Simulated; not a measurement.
## What other settings do to the phonons of (SrO)1(MgS)3 [001] superlattice, started as rocksalt type

Wanted: the effect of changed and faulty phonon settings on (SrO)1(MgS)3 [001] superlattice, started as rocksalt type.

Method: DFT PBE, scalar-relativistic, plane waves, PAW.

The structure was built from a prototype and need not be the compound's stable phase.

**1. Starting point**

The structure is tetragonal, space group P4/mmm (No. 123). The conventional cell has a = 3.656 Å, b = 3.656 Å, c = 10.831 Å, α = 90.00°, β = 90.00°, γ = 90.00°. Nearest to Mg lie 5 S at 2.59 to 2.74 Å and 1 O at 2.68 Å. Mg has 6 S at 2.57 to 2.59 Å nearest. Nearest to O lie 4 Sr at 2.59 Å and 2 Mg at 2.68 Å. S has 5 Mg at 2.57 to 2.59 Å and 1 Sr at 2.84 Å nearest. Nearest to S lie 6 Mg at 2.59 to 2.74 Å. Nearest to Sr lie 4 O at 2.59 Å and 2 S at 2.84 Å. Farther neighbours and most contacts between anions are not listed.

**2. Modes at Γ**

The cell comes from relaxations at this level that are not shown. The zone centre is the only wavevector solved here; it holds the modes that light can see, as far as symmetry allows. The response to a homogeneous field gives the Born charges and the dielectric tensor, and its change with displacement the Raman tensors.

input.yaml

```yaml
crystal:
  lattice:
    - [2.585510553, 2.585510553, 0.0]
    - [-2.585510553, 2.585510553, 0.0]
    - [0.0, 0.0, 10.8311337944]
  atoms:
    - { symbol: Mg, position: [0.5, 0.5, 0.247238246] }
    - { symbol: Mg, position: [0.0, 0.0, 0.5] }
    - { symbol: Mg, position: [0.5, 0.5, 0.752761754] }
    - { symbol: O, position: [0.5, 0.5, 0.0] }
    - { symbol: S, position: [0.0, 0.0, 0.2622645289] }
    - { symbol: S, position: [0.5, 0.5, 0.5] }
    - { symbol: S, position: [0.0, 0.0, 0.7377354711] }
    - { symbol: Sr, position: [0.0, 0.0, 0.0] }
kpoints:
  mp_grid: { grid: [8, 8, 2] }
hamiltonian:
  xc: pbe
scf:
  occupations: { method: fixed }
output:
  eigenvalues: true
phonons:
  method: dfpt
  dielectric: true
  rigid_motions: translations
  raman: true
```

Run with:

```sh
dft run input.yaml --threads 4 --pin off --max-ram 14336MiB --backend cpu --events-out ev --progress --plain --runs-dir out
```

Numbers of over 12 decimals in the logs are rounded to 6 here.

Output:

```text
Engine: dft, aarch64-unknown-linux-gnu
Pseudopotentials: kind: paw
Pseudopotential: Mg, paw, valence charge 10, recommended cutoff 420 eV (normal), Mg.paw
Pseudopotential: O, paw, valence charge 6, recommended cutoff 420 eV (normal), O.paw
Pseudopotential: S, paw, valence charge 6, recommended cutoff 420 eV (normal), S.paw
Pseudopotential: Sr, paw, valence charge 10, recommended cutoff 420 eV (normal), Sr.paw
Functional definition: PBE
  parameter kappa = 0.804
  parameter beta = 0.066725
  exchange = pbe_x(kappa = kappa, mu = beta*pi^2/3)
  correlation = pbe_c(beta = beta)
Crystal: 8 atoms, lattice volume = 144.809 Å³
Basis set: ecut = 420 eV, 2821 PW (Γ), exchange–correlation on 50×50×150 points (8 copies of the dense FFT grid, shifted against one another)
Bands: 40, of which v1, the nominal top of the filled ones, is band 32 counted from 1 (31 counted from 0)
Symmetry: 16 space group operations
k-points: 42 of 128 (irreducible under 2 space group operations, time reversal used)
Non-local potential: Mg, projectors of the file, l = 0: 3, l = 1: 2, l = 2: 1
Non-local potential: O, projectors of the file, l = 0: 2, l = 1: 2, l = 2: 1
Non-local potential: S, projectors of the file, l = 0: 2, l = 1: 2, l = 2: 2
Non-local potential: Sr, projectors of the file, l = 0: 3, l = 1: 2, l = 2: 2
PAW form: soft (Blöchl's): semilocal exchange-correlation on the pseudo side does not see the compensation charge
PAW one-centre angular grid: Mg, 110 points (default); XC on 64 Gauss nodes
PAW one-centre angular grid: O, 110 points (default); XC on 64 Gauss nodes
PAW one-centre angular grid: S, 110 points (default); XC on 64 Gauss nodes
PAW one-centre angular grid: Sr, 110 points (default); XC on 64 Gauss nodes
Initial density: superposition of atomic densities (neutral atoms: chi_scale 0, normalization atom), corrected by the library's trained network
Initial wavefunctions: pseudopotential atomic-orbital guess
Functional: x = pbe(κ = 0.804, μ = 0.219515), c = pbe(β = 0.066725)
SCF iter   1: F=—  HF=-12600.377932 eV  |F-HF|=—  |Δ(HF+E_count)|=         —  Δρ=1.49e-3  dr2=8.42e-3  ethr=1.77e-3  ⟨swp⟩=5.3  Hψ=6497  notcnv=0  defer=191
preconditioner: auto → Resta (q_TF=auto, 2.381 Å⁻¹)  ε∞=3.7  [insulator: Δε(μ)=2.472 eV  Ē_g=11.667 eV  n_scr=28 (ndim 8)  ℏωp=19.0 eV  f_vac=0.000  ε∞_Penn≈3.7]
SCF iter   2: F=—  HF=-12600.375209 eV  |F-HF|=—  |Δ(HF+E_count)|=   2.72e-3  Δρ=8.87e-4  dr2=2.42e-3  ethr=1.32e-5  ⟨swp⟩=2.8  Hψ=2987  notcnv=0  defer=249
SCF iter   3: F=—  HF=-12600.374752 eV  |F-HF|=—  |Δ(HF+E_count)|=   4.57e-4  Δρ=7.77e-4  dr2=1.17e-3  ethr=3.79e-6  ⟨swp⟩=2.6  Hψ=2473  notcnv=0  defer=251
SCF iter   4: F=—  HF=-12600.374505 eV  |F-HF|=—  |Δ(HF+E_count)|=   2.47e-4  Δρ=2.02e-4  dr2=1.09e-4  ethr=1.83e-6  ⟨swp⟩=2.1  Hψ=2153  notcnv=0  defer=250
SCF iter   5: F=—  HF=-12600.374480 eV  |F-HF|=—  |Δ(HF+E_count)|=   2.54e-5  Δρ=6.73e-5  dr2=1.56e-5  ethr=1.70e-7  ⟨swp⟩=2.0  Hψ=2122  notcnv=0  defer=224
SCF iter   6: F=—  HF=-12600.374477 eV  |F-HF|=—  |Δ(HF+E_count)|=   2.58e-6  Δρ=2.70e-5  dr2=9.97e-7  ethr=2.44e-8  ⟨swp⟩=2.0  Hψ=2083  notcnv=0  defer=184
SCF iter   7: F=—  HF=-12600.374476 eV  |F-HF|=—  |Δ(HF+E_count)|=   1.34e-6  Δρ=4.34e-6  dr2=2.55e-8  ethr=1.56e-9  ⟨swp⟩=2.0  Hψ=2416  notcnv=0  defer=150
SCF iter   8: F=—  HF=-12600.374476 eV  |F-HF|=—  |Δ(HF+E_count)|=   2.41e-8  Δρ=1.00e-6  dr2=1.47e-9  ethr=3.99e-11  ⟨swp⟩=2.4  Hψ=2722  notcnv=0  defer=150
SCF iter   9: F=-12600.374476 eV  HF=-12600.374476 eV  |F-HF|=9.64e-11  |Δ(HF+E_count)|=  7.49e-10  Δρ=2.73e-7  dr2=8.96e-11  ethr=1.00e-12  ⟨swp⟩=15.5  Hψ=13785  notcnv=0
SCF 1 converged in 9 iterations: F = -12600.374476 eV  dr2 = 8.96e-11
  greatest PAW one-centre occupation: 1.000 electrons in one spin orbital (limit 2), on the Mg atom at site 1 (counted from 0), in its partial waves of l = 0
DFPT response loops at Γ: preconditioner auto → Resta (q_TF=auto, 2.381 Å⁻¹)  ε∞=5.0 (no band partly filled); β = 1.00, the filter's whole step (`scf.mixing.beta` (0.50) is not read by the response loops at its default; to damp them type it under 1.00, their step now; it binds the ground state too); Broyden in place of MSR1
── the response to a field inside a basis, on 10×10×4 k-points: an SCF that follows is theirs, and a resumed run solves both again ──
Bands: 33, of which v1, the nominal top of the filled ones, is band 32 counted from 1 (31 counted from 0)
k-points: 30
Initial density: handed on by an earlier stage of this run
Initial wavefunctions: pseudopotential atomic-orbital guess (no wavefunctions were taken with the density)
Eigensolver: Dense (30 Hₖ)
SCF iter   1: F=—  HF=-12600.280487 eV  |F-HF|=—  |Δ(HF+E_count)|=         —  Δρ=3.59e-4  dr2=4.95e-5  ethr=1.00e-1
preconditioner: auto → Resta (q_TF=auto, 2.381 Å⁻¹)  ε∞=4.5  [insulator: Δε(μ)=2.665 eV  Ē_g=10.153 eV  n_scr=28 (ndim 8)  ℏωp=19.0 eV  f_vac=0.000  ε∞_Penn≈4.5]
SCF iter   2: F=—  HF=-12600.280527 eV  |F-HF|=—  |Δ(HF+E_count)|=   3.98e-5  Δρ=1.89e-4  dr2=1.79e-5  ethr=7.73e-8
SCF iter   3: F=—  HF=-12600.280543 eV  |F-HF|=—  |Δ(HF+E_count)|=   1.57e-5  Δρ=9.18e-5  dr2=5.88e-6  ethr=2.80e-8
SCF iter   4: F=—  HF=-12600.280544 eV  |F-HF|=—  |Δ(HF+E_count)|=   1.28e-6  Δρ=8.25e-6  dr2=1.04e-7  ethr=9.19e-9
SCF iter   5: F=—  HF=-12600.280544 eV  |F-HF|=—  |Δ(HF+E_count)|=   4.15e-8  Δρ=2.29e-6  dr2=7.01e-9  ethr=1.63e-10
SCF iter   6: F=—  HF=-12600.280544 eV  |F-HF|=—  |Δ(HF+E_count)|=   7.31e-9  Δρ=3.75e-7  dr2=1.88e-10  ethr=1.10e-11
SCF iter   7: F=-12600.280544 eV  HF=-12600.280544 eV  |F-HF|=3.64e-12  |Δ(HF+E_count)|=  2.09e-10  Δρ=8.86e-8  dr2=1.61e-11  ethr=1.00e-12
SCF 1 converged in 7 iterations: F = -12600.280544 eV  dr2 = 1.61e-11
DFPT response loops at Γ: preconditioner auto → Resta (q_TF=auto, 2.381 Å⁻¹)  ε∞=4.7 (no band partly filled); β = 1.00, the filter's whole step (`scf.mixing.beta` (0.50) is not read by the response loops at its default; to damp them type it under 1.00, their step now; it binds the ground state too); Broyden in place of MSR1
DFPT response loops at Γ: mixed as the last ones told, above
WARN: field response: ε∞ stands inside a basis, on 10×10×4 points; the force constants stand on the 8×8×2 k-mesh, whose period is 11.80 times the interband length at k = (0.0000, 0.0000, 0.0000), direct gap 2.794 eV, under 14: take them and everything formed from them as unconverged, and compare with a denser kpoints.mp_grid
SCF converged after 9 iterations
Free energy (F): -12600.374476 eV
Harris-Foulkes:  -12600.374476 eV  (|F-HF|=9.64e-11)
Internal energy: -12600.374476 eV  (E = F + TS)
E sigma→0 (E₀):  -12600.374476 eV
[...]
ASR residual per site (eV/Å²): 3.57e-4 5.48e-4 3.57e-4 1.26e-4 2.28e-4 1.10e-4 2.28e-4 1.94e-4
  Γ frequencies (cm⁻¹): -201.26 0.00 0.00 0.00 75.91 75.91 112.01 112.01 126.03 126.03 136.33 170.31 220.34 238.41 238.41 252.53 252.53 258.23 258.23 269.94 269.94 293.11 307.10 320.51
  ε∞ (high-frequency dielectric tensor):
        5.053858     0.000000     0.000000
        0.000000     5.053858     0.000000
        0.000000     0.000000     5.119146
  softest optical mode at Γ: -201.26 cm⁻¹; the repairs (sum rule, projections) moved no ω² at Γ by more than (3.40 cm⁻¹)²
  Born effective charges Z* (e; rows j = field, columns β = displacement):
    site 0:
         2.41186    0.00000   -0.00000
         0.00000    2.41186   -0.00000
         0.00000    0.00000    2.23224
    site 1:
         2.32752    0.00000   -0.00000
         0.00000    2.32752    0.00000
        -0.00000    0.00000    2.04684
    site 2:
         2.41186    0.00000    0.00000
         0.00000    2.41186    0.00000
        -0.00000   -0.00000    2.23224
    site 3:
        -2.51411    0.00000   -0.00000
         0.00000   -2.51411    0.00000
        -0.00000    0.00000   -2.74831
    site 4:
        -2.35369   -0.00000   -0.00000
        -0.00000   -2.35369    0.00000
        -0.00000    0.00000   -2.03075
    site 5:
        -2.32787   -0.00000   -0.00000
        -0.00000   -2.32787    0.00000
        -0.00000    0.00000   -2.20288
    site 6:
        -2.35369   -0.00000   -0.00000
        -0.00000   -2.35369   -0.00000
        -0.00000    0.00000   -2.03075
    site 7:
         2.39812    0.00000   -0.00000
         0.00000    2.39812    0.00000
        -0.00000    0.00000    2.50138
  Z* charge neutrality: 1.633e-2 e pre-enforcement
  solved inside a basis spanned on kpoints, on 10×10×4 k-points transformed towards the longest dipole: ε∞ is read to err by 2.2e-2, Z* by 1.5e-2 e (field_mesh: kpoints solves on kpoints); Z* is corrected for what the basis lacks
  Raman tensors (in the event stream and the table raman_tensors.tsv): an entry may err by 9.8e-1 Å², one of the second-order susceptibility by 1.1e-18 pm/V (basis, points and sum rule); their sum over the sites missed zero by 2.947e-17 Å² ahead of its enforcement
  optical modes at Γ without the LO–TO term, one row a degenerate level:
      ω (cm⁻¹)  modes    IR ((D/Å)²/amu)  static Raman (Å⁴/amu)  depolarisation
       -201.26      1            23.6343                 0.0000               —
         75.91      2             1.5479                 0.0000               —
        112.01      2             0.0000                 5.4549           0.750
        126.03      2             1.1443                 0.0000               —
        136.33      1             0.0000                14.4423           0.026
        170.31      1             3.1214                 0.0000               —
        220.34      1             2.4088                 0.0000               —
        238.41      2             3.5084                 0.0000               —
        252.53      2            70.5673                 0.0000               —
        258.23      2             0.0000                 3.3659           0.750
        269.94      2             0.6062                 0.0000               —
        293.11      1             1.6298                 0.0000               —
        307.10      1             0.0000                31.0701           0.015
        320.51      1             4.6088                 0.0000               —
  optical modes at Γ + LO–TO along q̂ = [1.0000, 0.0000, 0.0000]:
      ω (cm⁻¹)  modes    IR ((D/Å)²/amu)  static Raman (Å⁴/amu)  depolarisation
       -201.26      1            23.6343                 0.0000               —
         75.91      1             0.7740                 0.0000               —
         80.58      1             0.0802                 0.0000               —
        112.01      2             0.0000                 5.4549           0.750
        126.03      1             0.5722                 0.0000               —
        128.15      1             0.0587                 0.0000               —
        136.33      1             0.0000                14.4423           0.026
        170.31      1             3.1214                 0.0000               —
        220.34      1             2.4088                 0.0000               —
        238.41      1             1.7542                 0.0000               —
        239.06      1             0.0062                 0.0000               —
        252.53      1            35.2837                 0.0000               —
        258.23      2             0.0000                 3.3659           0.750
        269.79      1             0.0026                 0.0000               —
        269.94      1             0.3031                 0.0000               —
        293.11      1             1.6298                 0.0000               —
        307.10      1             0.0000                31.0701           0.015
        320.51      1             4.6088                 0.0000               —
        418.36      1            38.5394                 0.0000               —
  optical modes at Γ + LO–TO along q̂ = [0.0000, 1.0000, 0.0000]:
      ω (cm⁻¹)  modes    IR ((D/Å)²/amu)  static Raman (Å⁴/amu)  depolarisation
       -201.26      1            23.6343                 0.0000               —
         75.91      1             0.7740                 0.0000               —
         80.58      1             0.0802                 0.0000               —
        112.01      2             0.0000                 5.4549           0.750
        126.03      1             0.5722                 0.0000               —
        128.15      1             0.0587                 0.0000               —
        136.33      1             0.0000                14.4423           0.026
        170.31      1             3.1214                 0.0000               —
        220.34      1             2.4088                 0.0000               —
        238.41      1             1.7542                 0.0000               —
        239.06      1             0.0062                 0.0000               —
        252.53      1            35.2837                 0.0000               —
        258.23      2             0.0000                 3.3659           0.750
        269.79      1             0.0026                 0.0000               —
        269.94      1             0.3031                 0.0000               —
        293.11      1             1.6298                 0.0000               —
        307.10      1             0.0000                31.0701           0.015
        320.51      1             4.6088                 0.0000               —
        418.36      1            38.5394                 0.0000               —
  optical modes at Γ + LO–TO along q̂ = [0.0000, 0.0000, 1.0000]:
      ω (cm⁻¹)  modes    IR ((D/Å)²/amu)  static Raman (Å⁴/amu)  depolarisation
         27.48      1             6.1903                 0.0000               —
         75.91      2             1.5479                 0.0000               —
        112.01      2             0.0000                 5.4549           0.750
        126.03      2             1.1443                 0.0000               —
        136.33      1             0.0000                14.4423           0.026
        193.67      1             1.7608                 0.0000               —
        238.41      2             3.5084                 0.0000               —
        247.02      1             4.6256                 0.0000               —
        252.53      2            70.5673                 0.0000               —
        258.23      2             0.0000                 3.3659           0.750
        269.94      2             0.6062                 0.0000               —
        299.74      1             0.8832                 0.0000               —
        307.10      1             0.0000                31.0701           0.015
        372.05      1            21.9434                 0.0000               —
[key lines of the parts left out:]
Fermi energy:    6.409285 eV
```

Run time: 6.5 min. Hardware: 4 threads of Arm Neoverse V1, shared host; peak memory 2.2 GiB.

In the SCF lines HF is the Harris–Foulkes energy and dr2 the Hartree energy of the density residual, in eV; the loop may stop once dr2 is under the threshold and the program's other checks hold. Hψ counts applications of the Hamiltonian.

A gap read on the k-mesh alone can miss the band edges.

Numbers from this step:

```
gap on the k-mesh                                       : 2.424 eV
volume per atom                                         : 18.10 Å³
sum-rule residual before enforcement                    : 5.48e-4 eV/Å²
miss of the charge sum rule                             : 0.01633 e
estimated error of the dielectric tensor                : 0.02163
estimated error of the Born charges                     : 0.01507 e
point group                                             : 4/mmm
highest optical mode at the zone centre (no LO-TO term) : 320.5 cm⁻¹
lowest optical zone-centre mode                         : -201.3 cm⁻¹
mean high-frequency dielectric constant                 : 5.076
largest Born charge (third of the trace)                : -2.592 e
top of the zone-centre spectrum with the field          : 418.4 cm⁻¹
```

Without the LO-TO term. Patterns of degenerate modes are one choice out of their space. The modes at Γ (shares of kinetic energy by element, %) (negative means imaginary):

```tsv
mode	frequency (cm⁻¹)	symmetry	Mg %	O %	S %	Sr %
1	-201.3	A2u	52	43	3	2
2	0.0	acoustic	27	6	35	32
3	0.0	acoustic	27	6	35	32
4	0.0	acoustic	27	6	35	32
5	75.9	Eu	16	1	24	59
6	75.9	Eu	16	1	24	59
7	112.0	Eg	44	0	56	0
8	112.0	Eg	44	0	56	0
9	126.0	Eu	53	1	41	5
10	126.0	Eu	53	1	41	5
11	136.3	A1g	89	0	11	0
12	170.3	A2u	13	1	51	34
13	220.3	A2u	57	21	17	5
14	238.4	Eu	3	83	10	4
15	238.4	Eu	3	83	10	4
16	252.5	Eu	58	9	33	0
17	252.5	Eu	58	9	33	0
18	258.2	Eg	56	0	44	0
19	258.2	Eg	56	0	44	0
20	269.9	Eu	43	0	57	0
21	269.9	Eu	43	0	57	0
22	293.1	A2u	6	12	55	26
23	307.1	A1g	11	0	89	0
24	320.5	A2u	45	16	39	0
```

Displacements in mode 1 (-201.3 cm⁻¹), the largest set to 1:
```
Mg1  0.00  0.00 -0.63
Mg2  0.00  0.00 -0.11
Mg3  0.00  0.00 -0.63
O4   0.00  0.00  1.00
S5   0.00  0.00  0.08
S6   0.00  0.00  0.12
S7   0.00  0.00  0.08
Sr8  0.00  0.00  0.09
```

Displacements in mode 12 (170.3 cm⁻¹), the largest set to 1:
```
Mg1  0.00  0.00 -0.15
Mg2  0.00  0.00  0.56
Mg3  0.00  0.00 -0.15
O4   0.00  0.00 -0.24
S5   0.00  0.00  0.16
S6   0.00  0.00  1.00
S7   0.00  0.00  0.16
Sr8  0.00  0.00 -0.51
```

Before it was imposed, the acoustic sum rule was missed by 5.5e-4 eV/Å² and the charge sum rule by 0.016 e. Small misses are needed for a sound result but don't prove that mesh and cutoff are converged. The lowest optical mode is imaginary, 201.3i cm⁻¹, so the energy falls along it.

The log warns of the k mesh: “the force constants stand on the 8×8×2 k-mesh, whose period is 11.80 times the interband length at k = (0.0000, 0.0000, 0.0000), direct gap 2.794 eV, under 14: take them and everything formed from them as unconverged”.

(Part 1 of 2 ends here.)

[Logs are printed without paths, hosts, clocks, repeated set-up lines and the standing remarks that a program may print on its own settings, such as how far it seeks lower states.]

[Hosts, paths, dates, database ids (printed as entryN), source tags and the programs' standing remarks are cut or masked in the printed files.]
